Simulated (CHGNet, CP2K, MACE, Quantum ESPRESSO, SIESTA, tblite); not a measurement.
**Binding in twisted blue phosphorene bilayer, 13.17° (76 atoms), from plane waves to learned potentials**

How much energy holds the two parts of twisted blue phosphorene bilayer, 13.17° (76 atoms) together at one geometry, and how far do cheaper bases, tight binding and learned potentials lie from plane waves?

The results are calculated values.

## 1. The cell

The cell holds 76 atoms (76 P), with edges of 14.30, 14.30 and 17.96 Å. Recipe: blue phosphorene (a = 3.28 Å) under blue phosphorene (a = 3.28 Å), bilayer, commensurate cell of 19 unit cells a layer, twist 13.17 deg; facing planes 3.48 Å apart; 12 Å of vacuum; layers as built, displaced by a Gaussian of 0.01 Å. Regions: layer 1, 38 atoms; layer 2, 38 atoms.

## 2. The reference input

Quantum ESPRESSO 7.5: Kohn-Sham DFT, PBE+D3(BJ), SSSP efficiency 1.3.0 pseudopotentials, plane waves. Its input, pw.in, for the unchanged cell:

```
&control
  calculation = 'scf'
  pseudo_dir = './pseudo'
  outdir = './tmp'
  disk_io = 'none'
  tprnfor = .true.
/
&system
  ibrav = 0
  nat = 76
  ntyp = 1
  ecutwfc = 45
  ecutrho = 360
  nosym = .true.
  occupations = 'smearing'
  smearing = 'fd'
  degauss = 0.003675
  vdw_corr = 'dft-d3'
  dftd3_version = 4
  dftd3_threebody = .false.
/
&electrons
  conv_thr = 3.8e-07
  electron_maxstep = 100
  mixing_beta = 0.4
  mixing_mode = 'local-TF'
  diagonalization = 'david'
/
ATOMIC_SPECIES
P 30.974 P.upf
CELL_PARAMETERS angstrom
14.29720 0.00000 0.00000
-7.14860 12.38174 0.00000
0.00000 0.00000 17.96000
ATOMIC_POSITIONS crystal
P 0.17543 0.77135 0.40273
P 0.19150 0.64861 0.33442
P 0.27927 0.03354 0.40186
P 0.29904 0.91235 0.33379
[... 70 atom lines left out ...]
P 0.03512 0.28148 0.66607
P 0.01607 0.14082 0.59717
K_POINTS gamma
```

```console
$ OMP_NUM_THREADS=1 mpirun -np 4 pw.x -in pw.in > output.txt
```

Wall time 3.4 min (4 MPI ranks of AMD EPYC 9B14 (Zen 4), shared host); peak memory 9.9 GiB; 14 min of CPU time.

It converged with an r.m.s. force component of 0.12 eV/Å.

## 3. Levels of theory

Every level solves the same cells as single points, and levels with atom-centred bases add cells with ghost atoms. CPU time is summed over a level's finished runs, on a host shared with the other runs, so it is rough; the force column is the median over cells of the r.m.s. difference of force components from the reference.

| level | basis or training data | k-points | runs finished | CPU time | peak memory (GiB) | force difference (meV/Å) |
| --- | --- | --- | --- | --- | --- | --- |
| QE, PBE+D3(BJ) | plane waves, SSSP efficiency, 45/360 Ry | Γ | 7 of 7 | 82 min | 9.9 | reference |
| CP2K double zeta, PBE+D3(BJ) | DZVP-MOLOPT-SR, GTH-PBE potentials, 350 Ry | Γ | 9 of 9 | - | - | 74 |
| tblite GFN1-xTB | tight binding with its own dispersion term | Γ | 7 of 7 | - | - | 928 |
| CHGNet 0.3.0 | trained on PBE(+U) plane-wave data | - | 7 of 7 | - | - | 103 |
| MACE MP-0b3 medium | trained on PBE(+U) plane-wave data | - | 7 of 7 | - | - | 209 |

The reference's own r.m.s. force component runs from 117 to 141 meV/Å over these cells.

## 4. Interaction energy

Whole cell less its two parts, each frozen at its place in the whole and solved in the same cell at the same level, so that each level's energy zero cancels. The face is 177.0 Å²; the nearest atoms of the two parts stand 3.49 Å apart. Counterpoise: each part solved again with the other's basis functions left in place, without its atoms.

| level | interaction (eV) | per area (meV/Å²) | with counterpoise (meV/Å²) | pairwise dispersion term (meV/Å²) | the rest (meV/Å²) | net force on the upper part, outwards (eV/Å) |
| --- | --- | --- | --- | --- | --- | --- |
| QE, PBE+D3(BJ) | -2.420 | -13.7 | - | -20.0 | 6.3 | 0.60 |
| CP2K double zeta, PBE+D3(BJ) | -2.815 | -15.9 | -14.4 | -19.9 | 4.0 | 0.08 |
| tblite GFN1-xTB | -3.958 | -22.4 | - | - | - | -2.37 |
| CHGNet 0.3.0 | 0.363 | 2.1 | - | - | - | 0.83 |
| MACE MP-0b3 medium | -3.711 | -21.0 | - | - | - | -4.38 |

The rest is the uncorrected interaction less the dispersion term. Worked for the reference: -14540.0486 eV for the whole, less -7268.8108 and -7268.8175 eV for the parts, leaves -2.4203 eV; over 177.0 Å² that is -13.7 meV/Å², or -0.22 J/m².

## 5. Moving the upper part

The upper part is moved rigidly along the normal; energies are in meV/Å², less that of the unmoved cell at the same level, with no counterpoise.

| level | -0.3 Å | +0.4 Å | +1.2 Å | +3 Å |
| --- | --- | --- | --- | --- |
| QE, PBE+D3(BJ) | 2.89 | 0.58 | 5.10 | 10.44 |
| CP2K double zeta, PBE+D3(BJ) | 2.01 | 1.58 | 7.09 | 12.79 |
| tblite GFN1-xTB | -3.84 | 5.11 | 12.25 | 18.57 |
| CHGNet 0.3.0 | 1.76 | -1.31 | -1.87 | -2.05 |
| MACE MP-0b3 medium | -6.36 | 10.69 | 21.90 | 20.96 |

## 6. Gaps

Highest filled to lowest empty Kohn-Sham level on the runs' k-points, in eV; a dash marks partly filled levels or a spacing under 0.15 eV.

| level | whole | lower part | upper part |
| --- | --- | --- | --- |
| QE, PBE+D3(BJ) | 1.41 | 2.19 | 2.19 |
| CP2K double zeta, PBE+D3(BJ) | 1.36 | 2.13 | 2.13 |

## 7. Findings

With plane waves (PBE+D3(BJ)) the parts bind by 13.7 meV/Å² at this geometry: the dispersion term gives -20.0 and the rest 6.3 meV/Å². The reference's net force on the upper part is 0.60 eV/Å away from the lower one, so its minimum lies at another spacing. CP2K double zeta, PBE+D3(BJ) gives -15.9 meV/Å²; counterpoise takes 1.5 off the binding and leaves -14.4, closer to the reference.

CP2K double zeta, PBE+D3(BJ) shares the reference's dispersion term within 1 meV/Å², so agreement with it tests only the rest. The net force on the upper part has the other sign in tblite GFN1-xTB and MACE MP-0b3 medium. The learned potentials give 2.1 (CHGNet 0.3.0) and -21.0 (MACE MP-0b3 medium) meV/Å². They carry no dispersion term, so the fair yardstick is the reference without it, 6.3 meV/Å². MACE MP-0b3 medium lies over 10 meV/Å² from it. tblite GFN1-xTB gives -22.4 meV/Å², 1.6 times the reference. Among the positions run, the reference is lowest at the unmoved cell; tblite GFN1-xTB at -0.3 Å, CHGNet 0.3.0 at +3 Å and MACE MP-0b3 medium at -0.3 Å. The gap of the whole cell runs from 1.36 to 1.41 eV over the DFT levels.

**Limits.** The parts are frozen, so their deformation isn't counted. Without counterpoise, atom-centred bases tend to overbind, since each part borrows the other's functions; counterpoise can overcorrect a small basis. The parts also feel their periodic images across the vacuum, and no dipole correction is made. No level relaxed the geometry, so these aren't equilibrium binding energies. The reference samples only Γ, in a cell whose shortest periodic width is 12 Å. The reference isn't exact: its cutoffs and mesh weren't converged further here. The learned potentials mimic data converged in k, so the sampling error of the reference's coarse mesh counts against them here, while programs on the same mesh share it. Where levels are smeared, the DFT runs use Fermi–Dirac occupations at 580 K (0.05 eV), and energies are free energies.

[Logs are printed without paths, hosts, clocks, repeated set-up lines and the standing remarks that a program may print on its own settings, such as how far it seeks lower states.]

[Hosts, paths, dates, database ids (printed as entryN), source tags and the programs' standing remarks are cut or masked in the printed files.]
